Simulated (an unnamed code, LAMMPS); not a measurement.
# A frame of liquid Al2O3 from 2400 K, run at 300 K (105 atoms): a short ab initio trajectory, part 3 of 3

How do the atoms of a frame of liquid Al2O3 from 2400 K, run at 300 K (105 atoms) move, and what local order do they keep?

unnamed code; Kohn-Sham DFT, PBE, PAW (set soft_2), plane waves.

The cell: 42 Al and 63 O. The starting topology of bonds comes from the classical model. The cell was made at 2400 K but the dynamics is set to 300 K: the trajectory isn't one at 2400 K. Sampling is at Γ alone, for a cell whose shortest periodic width is 11 Å.

So far, density (g/cm³): step 5 (structure statistics late in the run) 2.92.

### 6. Single point at the last frame

The last frame is solved again with fuller output, to read the electronic structure of a thermally displaced geometry.

input.yaml

```yaml
crystal:
  lattice:
    - [10.6756, 0.0, 0.0]
    - [0.0, 10.6756, 0.0]
    - [0.0, 0.0, 10.6756]
  atoms:
    - { symbol: Al, position: [0.67174, 0.89078, 0.59798] }
    - { symbol: Al, position: [0.76588, 0.22932, 0.18501] }
    - { symbol: Al, position: [0.22631, 0.59682, 0.18436] }
    - { symbol: Al, position: [0.15608, 0.34175, 0.32962] }
    - { symbol: Al, position: [0.31321, 0.84725, 0.24084] }
    - { symbol: Al, position: [0.70778, 0.8918, 0.13927] }
    - { symbol: Al, position: [0.01061, 0.62135, 0.74305] }
    - { symbol: Al, position: [0.89816, 0.52851, 0.18325] }
    - { symbol: Al, position: [0.83422, 0.00627, 0.3942] }
    - { symbol: Al, position: [0.0567, 0.10563, 0.28727] }
    - { symbol: Al, position: [0.13202, 0.48248, 0.98892] }
    - { symbol: Al, position: [0.25085, 0.23162, 0.08536] }
    - { symbol: Al, position: [0.4797, 0.35899, 0.75998] }
    - { symbol: Al, position: [0.07575, 0.8684, 0.78111] }
    - { symbol: Al, position: [0.5104, 0.34384, 0.07087] }
    - { symbol: Al, position: [0.4862, 0.08678, 0.18624] }
    - { symbol: Al, position: [0.37054, 0.4668, 0.4032] }
    - { symbol: Al, position: [0.01068, 0.52218, 0.46985] }
    - { symbol: Al, position: [0.44186, 0.63774, 0.63033] }
    - { symbol: Al, position: [0.69633, 0.46323, 0.38687] }
    - { symbol: Al, position: [0.54425, 0.23444, 0.39992] }
    - { symbol: Al, position: [0.19354, 0.97385, 0.99599] }
    - { symbol: Al, position: [0.53102, 0.64332, 0.2144] }
    - { symbol: Al, position: [0.74424, 0.61298, 0.60386] }
    - { symbol: Al, position: [0.03266, 0.82246, 0.25974] }
    - { symbol: Al, position: [0.23851, 0.24303, 0.83693] }
    - { symbol: Al, position: [0.27894, 0.19178, 0.57541] }
    - { symbol: Al, position: [0.6066, 0.67671, 0.84231] }
    - { symbol: Al, position: [0.43127, 0.5371, 0.95946] }
    - { symbol: Al, position: [0.34951, 0.89451, 0.74032] }
    - { symbol: Al, position: [0.39391, 0.97651, 0.47115] }
    - { symbol: Al, position: [0.99129, 0.35986, 0.74449] }
    - { symbol: Al, position: [0.48196, 0.87001, 0.98813] }
    - { symbol: Al, position: [0.12641, 0.97824, 0.50641] }
    - { symbol: Al, position: [0.77991, 0.72005, 0.3643] }
    - { symbol: Al, position: [0.9009, 0.02553, 0.97137] }
    - { symbol: Al, position: [0.85133, 0.75197, 0.95981] }
    - { symbol: Al, position: [0.75247, 0.23143, 0.91396] }
    - { symbol: Al, position: [0.89108, 0.09097, 0.6782] }
    - { symbol: Al, position: [0.72351, 0.31991, 0.61722] }
    - { symbol: Al, position: [0.79866, 0.5127, 0.88841] }
    - { symbol: Al, position: [0.22354, 0.70824, 0.52756] }
    - { symbol: O, position: [0.62591, 0.28791, 0.75426] }
    - { symbol: O, position: [0.78563, 0.01666, 0.56203] }
    - { symbol: O, position: [0.04783, 0.49918, 0.84838] }
    - { symbol: O, position: [0.64049, 0.62149, 0.33282] }
    - { symbol: O, position: [0.35284, 0.24161, 0.72339] }
    - { symbol: O, position: [0.84911, 0.8906, 0.058] }
    - { symbol: O, position: [0.27428, 0.34233, 0.47241] }
    - { symbol: O, position: [0.85283, 0.16394, 0.04731] }
    - { symbol: O, position: [0.27032, 0.46176, 0.27087] }
    - { symbol: O, position: [0.04566, 0.99038, 0.91801] }
    - { symbol: O, position: [0.42098, 0.14734, 0.47378] }
    - { symbol: O, position: [0.09747, 0.74134, 0.65079] }
    - { symbol: O, position: [0.57877, 0.99607, 0.08379] }
    - { symbol: O, position: [0.37479, 0.68402, 0.24682] }
    - { symbol: O, position: [0.81427, 0.08293, 0.82755] }
    - { symbol: O, position: [0.50917, 0.50432, 0.12554] }
    - { symbol: O, position: [0.65959, 0.2817, 0.05003] }
    - { symbol: O, position: [0.61988, 0.16465, 0.25859] }
    - { symbol: O, position: [0.78012, 0.41543, 0.24004] }
    - { symbol: O, position: [0.0089, 0.49468, 0.63399] }
    - { symbol: O, position: [0.46419, 0.69623, 0.93] }
    - { symbol: O, position: [0.27357, 0.00936, 0.60993] }
    - { symbol: O, position: [0.14368, 0.22924, 0.20105] }
    - { symbol: O, position: [0.84066, 0.5712, 0.43372] }
    - { symbol: O, position: [0.01977, 0.98823, 0.65355] }
    - { symbol: O, position: [0.88756, 0.13939, 0.29104] }
    - { symbol: O, position: [0.71584, 0.79349, 0.88022] }
    - { symbol: O, position: [0.36855, 0.61537, 0.48271] }
    - { symbol: O, position: [0.907, 0.7147, 0.24596] }
    - { symbol: O, position: [0.12745, 0.62774, 0.42521] }
    - { symbol: O, position: [0.13247, 0.13215, 0.43821] }
    - { symbol: O, position: [0.0049, 0.39693, 0.36398] }
    - { symbol: O, position: [0.22114, 0.89112, 0.84291] }
    - { symbol: O, position: [0.33274, 0.90442, 0.07283] }
    - { symbol: O, position: [0.33314, 0.76307, 0.64808] }
    - { symbol: O, position: [0.09316, 0.9818, 0.18111] }
    [... 21 atom lines left out ...]
    - { symbol: O, position: [0.876, 0.256, 0.64722] }
    - { symbol: O, position: [0.5976, 0.70161, 0.67369] }
    - { symbol: O, position: [0.05803, 0.51813, 0.13214] }
    - { symbol: O, position: [0.66861, 0.47107, 0.56197] }
    - { symbol: O, position: [0.52809, 0.92645, 0.54999] }
    - { symbol: O, position: [0.98909, 0.93355, 0.3934] }
kpoints:
  mp_grid: { grid: [1, 1, 1] }
hamiltonian:
  xc: pbe
scf:
  occupations: { method: fermi_dirac, width: 0.207 }
output:
  forces: true
  stress: true
  populations: true
  dos:
    method: { smearing: { sigma: 0.1 } }
    de: 0.1
    projected: { site_lists: { Al: [Al], O: [O] } }
  eigenvalues: true
  write_density: true
  write_potential: true
  volumetric_format: npy
```

Run with:

```
dft run input.yaml --threads 4 --pin off --max-ram 8192MiB --backend cpu --events-out ev --progress --plain --runs-dir out
```

Numbers of over 12 decimals in the logs are rounded to 6 here.

What it wrote:

```text
[...]
Crystal: 105 atoms, lattice volume = 1216.681 Å³
Basis set: ecut = 420 eV, 23847 PW (Γ), exchange–correlation on 144×144×144 points (8 copies of the dense FFT grid, shifted against one another)
Bands: 372, of which v1, the nominal top of the filled ones, is band 252 counted from 1 (251 counted from 0)
Symmetry: 1 space group operations
[...]
k-points: 1
[...]
SCF iter   1: F=—  HF=-58456.401133 eV  |F-HF|=—  |Δ(HF+E_count)|=         —  Δρ=2.48e-3  dr2=9.06e-2  ethr=1.77e-3  ⟨swp⟩=5.0  Hψ=1588  notcnv=0  defer=46
[...]
SCF iter   9: F=-58456.406016 eV  HF=-58456.406016 eV  |F-HF|=1.03e-8  |Δ(HF+E_count)|=   8.15e-8  Δρ=1.99e-6  dr2=4.15e-8  ethr=1.98e-11  ⟨swp⟩=21.0  Hψ=3042  notcnv=0
SCF 1 converged in 9 iterations: F = -58456.406016 eV  dr2 = 4.15e-8
[...]
SCF converged after 9 iterations
Free energy (F): -58456.406016 eV
[...]
Internal energy: -58456.396397 eV  (E = F + TS)
E sigma→0 (E₀):  -58456.401207 eV
Entropy (-TS):   -0.009619 eV (-0.092 meV/atom)
Fermi energy:    6.374515 eV
[...]
--- Forces (eV/Å), atoms counted from 1 ---
  atom   1  Al     0.10132593    -0.53069376    -0.07780735
  atom   2  Al     0.43394322     0.17973793     0.37592838
  atom   3  Al     0.47555044     0.18445391     0.92991285
  atom   4  Al     0.88967148     1.05830321     1.24858806
  atom   5  Al    -0.75651707    -1.06099209    -0.83747135
  atom   6  Al    -2.58121517     0.36187186     0.81960552
  atom   7  Al    -0.24261847     0.97453131    -0.48565670
  atom   8  Al     0.84822140     1.09127220    -0.13447422
  atom   9  Al     0.23181512     0.86745297     0.00235389
  atom  10  Al    -0.60290896    -0.14986519    -0.71327947
  atom  11  Al    -1.04591233    -0.06905426    -0.80480528
  atom  12  Al     0.95980702    -0.34378160    -1.26628595
  atom  13  Al    -0.73703841    -0.14737275     0.48890474
  atom  14  Al    -1.65971389     0.53835837    -1.19416544
[...]
atom 104  O     -1.27848133     0.02254716    -0.54208155
  atom 105  O      0.80767354    -0.56953523     0.04820018
  max |Σ_I F_I| component: 1.43e-4 eV/Å
--- Stress (GPa, compression-positive) ---
       -1.574656      -1.317265       1.143472
       -1.317269      -1.473255       1.639632
        1.143485       1.639630      -2.463307
  P = ⅓ Tr σ = -1.8371 GPa (-18.371 kbar)
--- Band table (eV) ---
[...]
--- Löwdin populations: 105 sites ---
  site symbol       q [e]
     0     Al      1.5623
     1     Al      1.6635
     2     Al      1.6431
[...]
104      O      6.8007
  spilling = 0.008480 (of n_electrons = 504.000000)
```

Run time: 21 s. Hardware: 4 threads of Arm Neoverse V2, shared host; peak memory 1.5 GiB; 80 s of CPU time.

Read from the output:

```yaml
free_energy: -58456.4060 eV
free_energy_per_atom: -556.7277 eV/atom
scf_cycles: 9
pressure: -1.837 GPa
r_m_s_force_component: 0.7746 eV/Å
longest_force: 2.845 eV/Å
fermi_energy: 6.375 eV
spacing_of_highest_filled_and_lowest_empty_level: 2.903 eV
spilling_of_the_projection: 0.00848
```

Neighbours are counted within 2.48 Å (O-Al), the cutoffs taken from the dynamics.

Length of the force by element and coordination:

| element | coordination | atoms | mean length of the force (eV/Å) | spread | least | most |
| --- | --- | --- | --- | --- | --- | --- |
| Al | all | 42 | 1.27 | 0.502 | 0.546 | 2.73 |
| Al | 4 | 24 | 1.39 | 0.524 | 0.546 | 2.73 |
| Al | 5 | 15 | 1.10 | 0.417 | 0.602 | 2.11 |
| Al | 6 | 3 | 1.11 | 0.428 | 0.791 | 1.72 |
| O | all | 63 | 1.18 | 0.608 | 0.285 | 2.85 |
| O | 2 | 5 | 1.32 | 0.368 | 0.872 | 1.97 |
| O | 3 | 53 | 1.19 | 0.636 | 0.285 | 2.85 |
| O | 4 | 5 | 0.880 | 0.357 | 0.314 | 1.37 |

Löwdin charges by element and coordination (they lack the spilled electrons, 0.041 e an atom on average):

| element | coordination | atoms | mean charge (e) | spread | least | most |
| --- | --- | --- | --- | --- | --- | --- |
| Al | all | 42 | 1.34 | 0.0301 | 1.28 | 1.44 |
| Al | 4 | 24 | 1.36 | 0.0295 | 1.29 | 1.44 |
| Al | 5 | 15 | 1.33 | 0.0191 | 1.28 | 1.36 |
| Al | 6 | 3 | 1.31 | 0.0045 | 1.31 | 1.32 |
| O | all | 63 | -0.828 | 0.019 | -0.867 | -0.779 |
| O | 2 | 5 | -0.851 | 0.011 | -0.867 | -0.835 |
| O | 3 | 53 | -0.829 | 0.0152 | -0.867 | -0.788 |
| O | 4 | 5 | -0.791 | 0.0099 | -0.801 | -0.779 |

Density of states as counts of states in windows of 1 eV (from the Fermi level), total and the larger projections:

| from (eV) | to (eV) | total | O p | Al p | Al s | O s |
| --- | --- | --- | --- | --- | --- | --- |
| -18 | -17 | 9.7 | 0.1 | 1.3 | 0.3 | 8.0 |
| -17 | -9 | 0.0 | 0.0 | 0.0 | 0.0 | 0.0 |
| -9 | -8 | 14.5 | 10.7 | 1.0 | 2.5 | 0.2 |
| -8 | -7 | 39.5 | 29.7 | 3.2 | 5.5 | 0.9 |
| -7 | -6 | 50.3 | 39.3 | 6.7 | 2.9 | 1.2 |
| -6 | -5 | 62.3 | 51.4 | 7.5 | 1.7 | 1.2 |
| -5 | -4 | 68.7 | 60.7 | 5.5 | 0.9 | 0.9 |
| -4 | -3 | 76.6 | 71.4 | 3.1 | 0.4 | 0.6 |
| -3 | -2 | 57.0 | 54.5 | 1.3 | 0.1 | 0.4 |
| -2 | -1 | 9.1 | 8.7 | 0.2 | 0.0 | 0.1 |
| -1 | 1 | 0.0 | 0.0 | 0.0 | 0.0 | 0.0 |
| 1 | 2 | 2.0 | 0.0 | 0.1 | 1.2 | 0.5 |
| 2 | 3 | 2.0 | 0.3 | 0.7 | 0.7 | 0.2 |
| 3 | 4 | 12.0 | 2.0 | 4.3 | 2.9 | 2.3 |
| 4 | 5 | 22.2 | 3.5 | 10.2 | 4.1 | 2.9 |

Between -21 and -18 eV lie 116 more states.

The levels nearest the highest filled one (over half full), pooled over k-points and spins:

| level less the highest filled one (eV) | occupation |
| --- | --- |
| -0.478 | 2 |
| -0.443 | 2 |
| -0.413 | 2 |
| -0.325 | 2 |
| -0.296 | 2 |
| 0 | 2.00 |
| 2.90 | 0.003 |
| 4.20 | 0 |
| 4.74 | 0 |
| 4.89 | 0 |
| 5.17 | 0 |
| 5.20 | 0 |

Electrostatic potential energy in the ac plane at fractional y = 0.242, with atoms of Al and O within 0.2 Å of it. With pseudopotentials it is smooth inside the atoms' cores, unlike the true potential.

Values in eV, 13 rows by 16 columns, each cell a mean:
```
 11  10   7   2   2   7  10  10   9   9   3  -8  -7  -1   9  11
 10   9   1  -7  -8   1   9  10  10   9   3  -9  -7  -2   8   9
  8   1  -7  -6  -7  -7   3   7   8   3  -2   5   4   8   9   7
  6 -23 -26   3  -1 -30 -18   7   8   1  -6   7   7   4   0   6
 10   6   4   3  -4  -6   4   9  10  10   5  -4   0 -19 -27   5
 11  11   8  -4 -11  -7   7  10   9   9   6  -1   4   6   5  11
 12  11  10   5   0   5   8   6  -2   0 -15 -24   7  12  12  12
 11   9   7   8  10  11   9  -3  -4  -6  -6  -5  11  12  12  12
  8   4   1   4   9  10   9   1  -7  -5   5   9   9  10  11  11
  8   1 -13   3   8  10   9   8   7   7   6  -2  -6   1   9  10
 10  -6 -28 -10  -1   2 -18  -6   7   8   5  -8  -3  -8   7  10
 11   9   0  -8  -6  -7 -20  -9   3   6  -3  -4  -5   1   9  11
 11  10   5  -6  -8   0   7   6   4   5 -18  -6   3   7  10  11
```
Columns run along a (10.7 Å; values clipped at the 3rd and 97th percentile), rows up along c (10.7 Å). Atoms in or near the plane, at fractional coordinates: Al at (0.77, 0.19), Al at (0.25, 0.09), Al at (0.54, 0.40), Al at (0.24, 0.84), Al at (0.75, 0.91), O at (0.35, 0.72), O at (0.14, 0.20), O at (0.41, 0.14), O at (0.12, 0.73), O at (0.88, 0.65).

Valence density in the ac plane at fractional y = 0.242, with atoms of Al and O within 0.2 Å of it. It is the smooth field of the valence electrons, not physical close to the nuclei.

Values in e/Å³, 13 rows by 16 columns, each cell a mean:
```
0.0 0.1 0.3 0.4 0.2 0.1 0.1 0.1 0.1 0.1 0.3 0.3 0.1 0.2 0.1 0.0
0.0 0.1 0.2 0.1 0.1 0.1 0.1 0.1 0.0 0.1 0.1 0.1 0.1 0.2 0.1 0.0
0.2 0.9 1.1 0.3 0.3 1.2 0.7 0.1 0.1 0.8 1.2 0.3 0.1 0.1 0.1 0.1
0.4 3.8 4.2 0.5 0.8 5.1 3.0 0.3 0.2 1.0 1.5 0.3 0.1 0.7 1.0 0.3
0.1 0.6 0.7 0.2 0.3 1.0 0.6 0.1 0.0 0.1 0.2 0.1 0.3 3.0 4.5 0.6
0.0 0.0 0.1 0.1 0.1 0.1 0.1 0.1 0.0 0.1 0.3 0.4 0.2 0.6 0.7 0.1
0.0 0.1 0.1 0.2 0.3 0.2 0.2 0.2 0.1 0.3 2.4 3.9 0.5 0.0 0.0 0.0
0.0 0.1 0.1 0.1 0.1 0.1 0.1 0.2 0.1 0.2 1.2 1.6 0.3 0.0 0.0 0.0
0.1 0.1 0.2 0.1 0.0 0.0 0.0 0.1 0.1 0.2 0.2 0.1 0.1 0.1 0.1 0.1
0.1 0.7 2.1 0.6 0.1 0.1 0.2 0.1 0.1 0.4 0.5 0.2 0.1 0.2 0.2 0.1
0.1 1.5 4.9 1.3 0.2 0.6 3.1 1.6 0.2 0.2 0.3 0.2 0.1 0.1 0.1 0.0
0.0 0.2 0.5 0.3 0.1 0.7 3.1 1.7 0.2 0.3 1.2 0.7 0.2 0.3 0.2 0.0
0.0 0.0 0.2 0.3 0.1 0.1 0.2 0.2 0.1 0.5 2.4 1.3 0.3 0.5 0.3 0.1
```
Columns run along a (10.7 Å), rows up along c (10.7 Å). Atoms in or near the plane, at fractional coordinates: Al at (0.77, 0.19), Al at (0.25, 0.09), Al at (0.54, 0.40), Al at (0.24, 0.84), Al at (0.75, 0.91), O at (0.35, 0.72), O at (0.14, 0.20), O at (0.41, 0.14), O at (0.12, 0.73), O at (0.88, 0.65).

Mean Löwdin charges: Al +1.34, O -0.83 e (they miss 0.85 % of the electrons, so they add up to more than the cell's charge). The largest share in the top eV of filled states is O p (97 % of the projected weight), and in the lowest eV of empty states Al s (63 % of the projected weight).

Local excerpt of 16 atoms (numbers count through the whole input) about Al35, picked at random; x, y, z are measured from there.

| atom | x | y | z | distance (Å) | bonds | Löwdin charge (e) | Fx | Fy | Fz (eV/Å) |
| --- | --- | --- | --- | --- | --- | --- | --- | --- | --- |
| Al35 | 0.00 | 0.00 | 0.00 | 0.00 | 5 | 1.31 | 0.04 | 0.63 | -0.20 |
| O91 | -0.25 | 0.52 | 1.71 | 1.81 | 3 | -0.84 | 0.70 | -0.45 | 0.07 |
| O46 | -1.49 | -1.05 | -0.34 | 1.85 | 3 | -0.84 | 0.65 | 0.19 | 0.17 |
| O71 | 1.36 | -0.06 | -1.26 | 1.85 | 3 | -0.81 | -0.73 | -1.64 | 0.08 |
| O66 | 0.65 | -1.59 | 0.74 | 1.87 | 4 | -0.80 | 0.67 | -0.27 | 1.17 |
| O87 | -0.28 | 1.86 | -0.67 | 2.00 | 3 | -0.83 | -0.60 | -0.22 | 0.36 |
| Al24 | -0.38 | -1.14 | 2.56 | 2.83 | 5 | 1.33 | -0.25 | 0.94 | 0.02 |
| Al20 | -0.89 | -2.74 | 0.24 | 2.89 | 6 | 1.31 | -0.58 | -0.59 | 0.03 |
| Al8 | 1.26 | -2.04 | -1.93 | 3.08 | 4 | 1.36 | 0.85 | 1.09 | -0.13 |
| Al25 | 2.70 | 1.09 | -1.12 | 3.12 | 4 | 1.35 | 0.66 | 1.23 | -0.30 |
| Al6 | -0.77 | 1.83 | -2.40 | 3.12 | 4 | 1.35 | -2.58 | 0.36 | 0.82 |
| Al9 | 0.58 | 3.06 | 0.32 | 3.13 | 4 | 1.37 | 0.23 | 0.87 | 0.00 |
| O105 | 2.23 | 2.28 | 0.31 | 3.21 | 4 | -0.80 | 0.81 | -0.57 | 0.05 |
| Al23 | -2.66 | -0.82 | -1.60 | 3.21 | 4 | 1.35 | -0.11 | 0.94 | -1.55 |
| Al1 | -1.15 | 1.82 | 2.49 | 3.30 | 4 | 1.44 | 0.10 | -0.53 | -0.08 |
| O97 | -1.98 | 0.56 | -2.59 | 3.31 | 3 | -0.83 | 0.10 | -0.83 | 0.47 |

The column of bonds counts only the pairs O-Al within 2.48 Å; other neighbours, such as metal atoms beside each other in a compound, aren't counted, and periodic images can show an atom twice.

### 7. Results

```
mean temperature, second half                    : 611.5 K
temperature swing, second half                   : 73.01 K
free energy per atom                             : -556.7277 eV/atom
pressure                                         : -1.837 GPa
r.m.s. force component                           : 0.7746 eV/Å
gap (highest filled to lowest empty level) : 2.903 eV
wall time of the 3 DFT runs                      : 43 min
```

In words: Over the second half of 270 fs the temperature averages 612 K, falling from about 680 to 531 K (means over the first and last quarter of that half). The mean temperature of 612 K lies well off the 300 K of the input, so the thermostat hasn't yet brought the run to equilibrium. The count of bonds goes from 184 in the first frame to 189 in the last, by one set of cutoffs: 12 pairs passed out of them and 17 came within. The run spans 0.27 ps, too short for its means to be equilibrium values. With the cutoffs above, 57 % of Al atoms have 4 and 84 % of O atoms have 3 bonded neighbours. 8 % of the oxygens bridge two formers (Al) and 0 % are non-bridging; 84 % join three; 8 % join four.

The highest filled and lowest empty levels differ by 2.90 eV (at Γ alone); a semilocal functional tends to put such gaps too low. In a disordered cell it changes from sample to sample and from frame to frame.

What to keep in mind: The starting topology of bonds comes from the classical model; in DFT 12 of its 184 bonded pairs passed out of the cutoffs and 17 came within them. The pressure of -1.8 GPa is that of one thermal frame at a volume set beforehand, without the kinetic term.

[Logs are printed without paths, hosts, clocks, repeated set-up lines and the standing remarks that a program may print on its own settings, such as how far it seeks lower states.]

[Hosts, paths, dates, database ids (printed as entryN), source tags and the programs' standing remarks are cut or masked in the printed files.]
